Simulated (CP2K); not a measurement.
# NEXAFS of pyridazine from linear-response TDDFT, part 2 of 2

Where do the core excitations of pyridazine lie (C K edge), and which settings decide that?

CP2K 2026.2; core excitations of pyridazine by linear-response TDDFT with core-valence separation.

So far. Step 2 (Geometry): The optimisation converged. Bond lengths (Å): C1–C2 1.387, C1–C6 1.399, C2–C3 1.398, C3–N4 1.344, N4–N5 1.341, N5–C6 1.344, C–H 1.090 to 1.092. Step 4 (GW2X correction, C K edge): Against PBEh(45%) in aug-cc-pVDZ, the leading lines move by +5.86 eV (C1, to 286.99) and +5.84 eV (C3, to 287.52).

## (5) Another functional, C K edge

Level of this step: core excitations by linear-response TDDFT with core-valence separation, all-electron GAPW, PBE0 (CP2K).

Changed: functional from PBEh(45%) to PBE0.

run.inp reads:

```
&GLOBAL
  PROJECT mol
  RUN_TYPE ENERGY
  PRINT_LEVEL LOW
  PREFERRED_DIAG_LIBRARY SCALAPACK
&END GLOBAL
&FORCE_EVAL
  &DFT
    BASIS_SET_FILE_NAME EMSL_BASIS_SETS
    POTENTIAL_FILE_NAME POTENTIAL
    AUTO_BASIS RI_XAS MEDIUM
    CHARGE 0
    &MGRID
      CUTOFF 300
      REL_CUTOFF 50
      NGRIDS 5
    &END MGRID
    &QS
      METHOD GAPW
    &END QS
    &POISSON
      PERIODIC NONE
      PSOLVER WAVELET
    &END POISSON
    &SCF
      SCF_GUESS ATOMIC
      EPS_SCF 1.0E-07
      MAX_SCF 60
    &END SCF
    &XC
      &XC_FUNCTIONAL
        &HYB_GGA_XC_PBEH
        &END HYB_GGA_XC_PBEH
      &END XC_FUNCTIONAL
      &HF
        FRACTION 0.25
        &MEMORY
          MAX_MEMORY 6000
        &END MEMORY
      &END HF
    &END XC
    &XAS_TDP
      &DONOR_STATES
        DEFINE_EXCITED BY_INDEX
        ATOM_LIST 1 3
        STATE_TYPES 1s 1s
        N_SEARCH 6
        LOCALIZE
      &END DONOR_STATES
      TAMM_DANCOFF T
      N_EXCITED 30
      GRID C 150 200
      &KERNEL
        RI_REGION 3
        &XC_FUNCTIONAL
          &HYB_GGA_XC_PBEH
          &END HYB_GGA_XC_PBEH
        &END XC_FUNCTIONAL
        &EXACT_EXCHANGE
          FRACTION 0.25
        &END EXACT_EXCHANGE
      &END KERNEL
    &END XAS_TDP
    &LOCALIZE
    &END LOCALIZE
  &END DFT
  &SUBSYS
    &CELL
      ABC 13 13 13
      PERIODIC NONE
    &END CELL
    &TOPOLOGY
      &CENTER_COORDINATES
      &END CENTER_COORDINATES
    &END TOPOLOGY
    &COORD
      C     0.682717    0.820683    0.067119
      C    -0.704443    0.805784    0.054158
      C    -1.321080   -0.445455   -0.043543
      N    -0.649005   -1.606268   -0.125776
      N     0.692075   -1.593549   -0.117769
      C     1.331329   -0.415384   -0.021487
      H     1.251171    1.747186    0.143881
      H    -1.295054    1.719585    0.116913
      H    -2.408248   -0.545436   -0.057112
      H     2.420538   -0.487146   -0.016385
    &END COORD
    &KIND C
      BASIS_SET aug-cc-pVDZ
      POTENTIAL ALL
    &END KIND
    &KIND N
      BASIS_SET aug-cc-pVDZ
      POTENTIAL ALL
    &END KIND
    &KIND H
      BASIS_SET aug-cc-pVDZ
      POTENTIAL ALL
    &END KIND
  &END SUBSYS
&END FORCE_EVAL
```

On the command line:

```sh
$ OMP_NUM_THREADS=4 cp2k.psmp -i run.inp -o run.out
```

Numbers of over 12 decimals in the logs are rounded to 6 here.

The log of the run:

```text
 [... SCF ...]
 Total energy:                                              -264.014102
 [...]
  # Start of calculations for donor state of type 1s for atom   1 of kind C
    The following localized MO(s) have been associated with the donor state(s)
    based on the overlap with the components of a minimal STO basis:
                                             Spin   MO index     overlap(sum)
                                                1          6          0.97858
[...]
Mulliken population analysis retricted to the associated MO(s) yields:
                                                  Spin  MO index     charge
                                                     1         3      0.983
    Calculations done:
    First singlet XAS excitation energy (eV):                276.127227
  !===========================================================================!
  !     End of TDDFPT driven X-rays absorption spectroscopy calculations      !
  !===========================================================================!
 ENERGY| Total FORCE_EVAL ( QS ) energy [hartree]           -264.014102
```

The job ended after 49 s (4 threads of Arm Neoverse V1, shared host; peak memory 2 GiB).

Against PBEh(45%) in aug-cc-pVDZ, the leading lines move by -5.62 eV (C1, to 275.51) and -5.55 eV (C3, to 276.13); the strength of C1's goes from 0.0521 to 0.0373. The next line of C1 over the strength cut lies 1.14 eV higher, against 3.60.

## (6) Another basis, C K edge

Changed: basis from aug-cc-pVDZ to pc-1.

run.inp reads:

```
&GLOBAL
  PROJECT mol
  RUN_TYPE ENERGY
  PRINT_LEVEL LOW
  PREFERRED_DIAG_LIBRARY SCALAPACK
&END GLOBAL
&FORCE_EVAL
  &DFT
    BASIS_SET_FILE_NAME EMSL_BASIS_SETS
    POTENTIAL_FILE_NAME POTENTIAL
    AUTO_BASIS RI_XAS MEDIUM
    CHARGE 0
    &MGRID
      CUTOFF 300
      REL_CUTOFF 50
      NGRIDS 5
    &END MGRID
    &QS
      METHOD GAPW
    &END QS
    &POISSON
      PERIODIC NONE
      PSOLVER WAVELET
    &END POISSON
    &SCF
      SCF_GUESS ATOMIC
      EPS_SCF 1.0E-07
      MAX_SCF 60
    &END SCF
    &XC
      &XC_FUNCTIONAL
        &HYB_GGA_XC_PBEH
          _BETA 0.45
        &END HYB_GGA_XC_PBEH
      &END XC_FUNCTIONAL
      &HF
        FRACTION 0.45
        &MEMORY
          MAX_MEMORY 6000
        &END MEMORY
      &END HF
    &END XC
    &XAS_TDP
      &DONOR_STATES
        DEFINE_EXCITED BY_INDEX
        ATOM_LIST 1 3
        STATE_TYPES 1s 1s
        N_SEARCH 6
        LOCALIZE
      &END DONOR_STATES
      TAMM_DANCOFF T
      N_EXCITED 30
      GRID C 150 200
      &KERNEL
        RI_REGION 3
        &XC_FUNCTIONAL
          &HYB_GGA_XC_PBEH
            _BETA 0.45
          &END HYB_GGA_XC_PBEH
        &END XC_FUNCTIONAL
        &EXACT_EXCHANGE
          FRACTION 0.45
        &END EXACT_EXCHANGE
      &END KERNEL
    &END XAS_TDP
    &LOCALIZE
    &END LOCALIZE
  &END DFT
  &SUBSYS
    &CELL
      ABC 13 13 13
      PERIODIC NONE
    &END CELL
    &TOPOLOGY
      &CENTER_COORDINATES
      &END CENTER_COORDINATES
    &END TOPOLOGY
    &COORD
      C     0.682717    0.820683    0.067119
      C    -0.704443    0.805784    0.054158
      C    -1.321080   -0.445455   -0.043543
      N    -0.649005   -1.606268   -0.125776
      N     0.692075   -1.593549   -0.117769
      C     1.331329   -0.415384   -0.021487
      H     1.251171    1.747186    0.143881
      H    -1.295054    1.719585    0.116913
      H    -2.408248   -0.545436   -0.057112
      H     2.420538   -0.487146   -0.016385
    &END COORD
    &KIND C
      BASIS_SET pc-1
      POTENTIAL ALL
    &END KIND
    &KIND N
      BASIS_SET pc-1
      POTENTIAL ALL
    &END KIND
    &KIND H
      BASIS_SET pc-1
      POTENTIAL ALL
    &END KIND
  &END SUBSYS
&END FORCE_EVAL
```

The log of the run:

```text
 [... SCF ...]
 Total energy:                                              -263.929337
 [...]
  # Start of calculations for donor state of type 1s for atom   1 of kind C
    The following localized MO(s) have been associated with the donor state(s)
    based on the overlap with the components of a minimal STO basis:
                                             Spin   MO index     overlap(sum)
                                                1          6          0.99709
[...]
Mulliken population analysis retricted to the associated MO(s) yields:
                                                  Spin  MO index     charge
                                                     1         3      0.999
    Calculations done:
    First singlet XAS excitation energy (eV):                281.322596
  !===========================================================================!
  !     End of TDDFPT driven X-rays absorption spectroscopy calculations      !
  !===========================================================================!
 ENERGY| Total FORCE_EVAL ( QS ) energy [hartree]           -263.929337
```

Run time: 32 s. Hardware: 4 threads; peak memory 1.4 GiB.

Against PBEh(45%) in aug-cc-pVDZ, the leading lines move by -0.36 eV (C1, to 280.77) and -0.36 eV (C3, to 281.32); the strength of C1's goes from 0.0521 to 0.0552. The next line of C1 over the strength cut lies 4.28 eV higher, against 3.60.

```csv
atom,energy (eV),states,"strength, one atom"
"C1 (bonded to 2 C and H), 2 alike",280.77,1,0.0552
,285.05,1,0.0210
,287.19,1,0.0017
,287.61,1,0.0111
"C3 (bonded to C, N and H), 2 alike",281.32,1,0.0587
,285.71,1,0.0226
,287.32,1,0.0044
,287.94,1,0.0092
```

## (7) A changed run, C K edge

In this try the input is made faulty on purpose, to show what that does.

run.inp reads:

```
&GLOBAL
  PROJECT mol
  RUN_TYPE ENERGY
  PRINT_LEVEL LOW
  PREFERRED_DIAG_LIBRARY SCALAPACK
&END GLOBAL
&FORCE_EVAL
  &DFT
    BASIS_SET_FILE_NAME EMSL_BASIS_SETS
    POTENTIAL_FILE_NAME POTENTIAL
    AUTO_BASIS RI_XAS MEDIUM
    CHARGE 0
    &MGRID
      CUTOFF 60
      REL_CUTOFF 50
      NGRIDS 5
    &END MGRID
    &QS
      METHOD GAPW
    &END QS
    &POISSON
      PERIODIC NONE
      PSOLVER WAVELET
    &END POISSON
    &SCF
      SCF_GUESS ATOMIC
      EPS_SCF 1.0E-07
      MAX_SCF 60
    &END SCF
    &XC
      &XC_FUNCTIONAL
        &HYB_GGA_XC_PBEH
          _BETA 0.45
        &END HYB_GGA_XC_PBEH
      &END XC_FUNCTIONAL
      &HF
        FRACTION 0.45
        &MEMORY
          MAX_MEMORY 6000
        &END MEMORY
      &END HF
    &END XC
    &XAS_TDP
      &DONOR_STATES
        DEFINE_EXCITED BY_INDEX
        ATOM_LIST 1 3
        STATE_TYPES 1s 1s
        N_SEARCH 6
        LOCALIZE
      &END DONOR_STATES
      TAMM_DANCOFF T
      N_EXCITED 30
      GRID C 150 200
      &KERNEL
        RI_REGION 3
        &XC_FUNCTIONAL
          &HYB_GGA_XC_PBEH
            _BETA 0.45
          &END HYB_GGA_XC_PBEH
        &END XC_FUNCTIONAL
        &EXACT_EXCHANGE
          FRACTION 0.45
        &END EXACT_EXCHANGE
      &END KERNEL
    &END XAS_TDP
    &LOCALIZE
    &END LOCALIZE
  &END DFT
  &SUBSYS
    &CELL
      ABC 13 13 13
      PERIODIC NONE
    &END CELL
    &TOPOLOGY
      &CENTER_COORDINATES
      &END CENTER_COORDINATES
    &END TOPOLOGY
    &COORD
      C     0.682717    0.820683    0.067119
      C    -0.704443    0.805784    0.054158
      C    -1.321080   -0.445455   -0.043543
      N    -0.649005   -1.606268   -0.125776
      N     0.692075   -1.593549   -0.117769
      C     1.331329   -0.415384   -0.021487
      H     1.251171    1.747186    0.143881
      H    -1.295054    1.719585    0.116913
      H    -2.408248   -0.545436   -0.057112
      H     2.420538   -0.487146   -0.016385
    &END COORD
    &KIND C
      BASIS_SET aug-cc-pVDZ
      POTENTIAL ALL
    &END KIND
    &KIND N
      BASIS_SET aug-cc-pVDZ
      POTENTIAL ALL
    &END KIND
    &KIND H
      BASIS_SET aug-cc-pVDZ
      POTENTIAL ALL
    &END KIND
  &END SUBSYS
&END FORCE_EVAL
```

The log of the run:

```text
 [... SCF ...]
 Total energy:                                              -266.879795
 [...]
  # Start of calculations for donor state of type 1s for atom   1 of kind C
    The following localized MO(s) have been associated with the donor state(s)
    based on the overlap with the components of a minimal STO basis:
                                             Spin   MO index     overlap(sum)
                                                1          3          0.97456
[...]
Mulliken population analysis retricted to the associated MO(s) yields:
                                                  Spin  MO index     charge
                                                     1         6      0.987
    Calculations done:
    First singlet XAS excitation energy (eV):                273.456031
  !===========================================================================!
  !     End of TDDFPT driven X-rays absorption spectroscopy calculations      !
  !===========================================================================!
 ENERGY| Total FORCE_EVAL ( QS ) energy [hartree]           -266.879795
```

Wall time 26 s (4 threads); peak memory 1.3 GiB; 83 s of CPU time.

The input has a fault: the plane-wave cutoff is far too low. Against PBEh(45%) in aug-cc-pVDZ, the leading lines move by -4.34 eV (C1, to 276.79) and -8.22 eV (C3, to 273.46); the strength of C1's goes from 0.0521 to 0.0497. The next line of C1 over the strength cut lies 2.26 eV higher, against 3.60.

```csv
atom,energy (eV),states,"strength, one atom"
"C1 (bonded to 2 C and H), 2 alike",276.79,1,0.0497
,279.05,1,0.0019
,280.16,1,0.0115
,281.61,1,0.0022
"C3 (bonded to C, N and H), 2 alike",273.46,1,0.0504
,274.76,1,0.0046
,276.67,1,0.0114
,277.60,1,0.0032
```

## (8) The C K edge level by level

```csv
level,exact exchange (%),C1 (eV),C3 (eV)
PBE0,25,275.51,276.13
PBEh(45%),45,281.13,281.68
PBEh(45%) + GW2X,45,286.99,287.52
```

Leading lines.

## (9) Outcome

- C 1s ionisation energy, PBEh(45%) + GW2X: C1 292.96 and C3 293.23 eV
- C K edge, leading lines, PBEh(45%) + GW2X: C1 286.99 eV and C3 287.52 eV

At the C K edge the leading line of C1 moves from 275.5 eV (PBE0) to 281.1 eV (PBEh(45%)); with GW2X it lies at 287.0 eV (PBEh(45%)). At PBEh(45%) + GW2X the leading lines run from C1 (bonded to 2 C and H) to C3 (bonded to C, N and H) over 0.53 eV. Lines are vertical, at one geometry, with no vibrational structure. GW2X ionisation energies and lines can be off by 1 to 2 eV either way, and a good line position may hide errors that cancel. These values hold no scalar relativity, about 0.1 eV for C 1s. Rydberg lines, and the discretised continuum above threshold, depend on the basis and the box.

[Banner, clock and machine lines of the logs are left out without a mark of their own.]

[Logs are printed without paths, hosts, clocks, repeated set-up lines and the standing remarks that a program may print on its own settings, such as how far it seeks lower states.]

[Hosts, paths, dates, database ids (printed as entryN), source tags and the programs' standing remarks are cut or masked in the printed files.]
